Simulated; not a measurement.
# Calculated records

```
! title: A hypothetical structure for Y2Ti
! method: DFT, PBEsol, plane-wave PAW, files of the set soft_1, scalar-relativistic, no spin, cell and ions relaxed at zero pressure; PAW set soft_1 (and 1 further level or step)
! program: unnamed code
! settings of one run: cutoff 420 eV, 6×6×4 k-mesh, Fermi-Dirac occupations, smearing width 0.05 eV, PAW set soft 1
! cost: 2 runs, 15 s in all on 4 threads of Arm Neoverse V2, shared host (the runs of this entry)
! notes: Bands cross the Fermi level, so it is a metal or semimetal at this level. The runs have no spin, and magnetism wasn’t tested.
! space group, relaxed: P6_3/mmc
! conventional cell: a = 5.144, b = 5.144, c = 6.703 Å; α = 90.0°, β = 90.0°, γ = 120.0°
! volume per atom: 25.60 Å³ (guess 23.99)
CELL_PARAMETERS angstrom
5.14350 0.00000 0.00000
-2.57175 4.45441 0.00000
0.00000 0.00000 6.70301
ATOMIC_POSITIONS crystal
Y 0.66667 0.33333 0.25000
Y 0.33333 0.66667 0.75000
Y 0.00000 0.00000 0.50000
Y 0.00000 0.00000 0.00000
Ti 0.66667 0.33333 0.75000
Ti 0.33333 0.66667 0.25000
```

[Logs are printed without paths, hosts, clocks, repeated set-up lines and the standing remarks that a program may print on its own settings, such as how far it seeks lower states.]

[Hosts, paths, dates, database ids (printed as entryN), source tags and the programs' standing remarks are cut or masked in the printed files.]
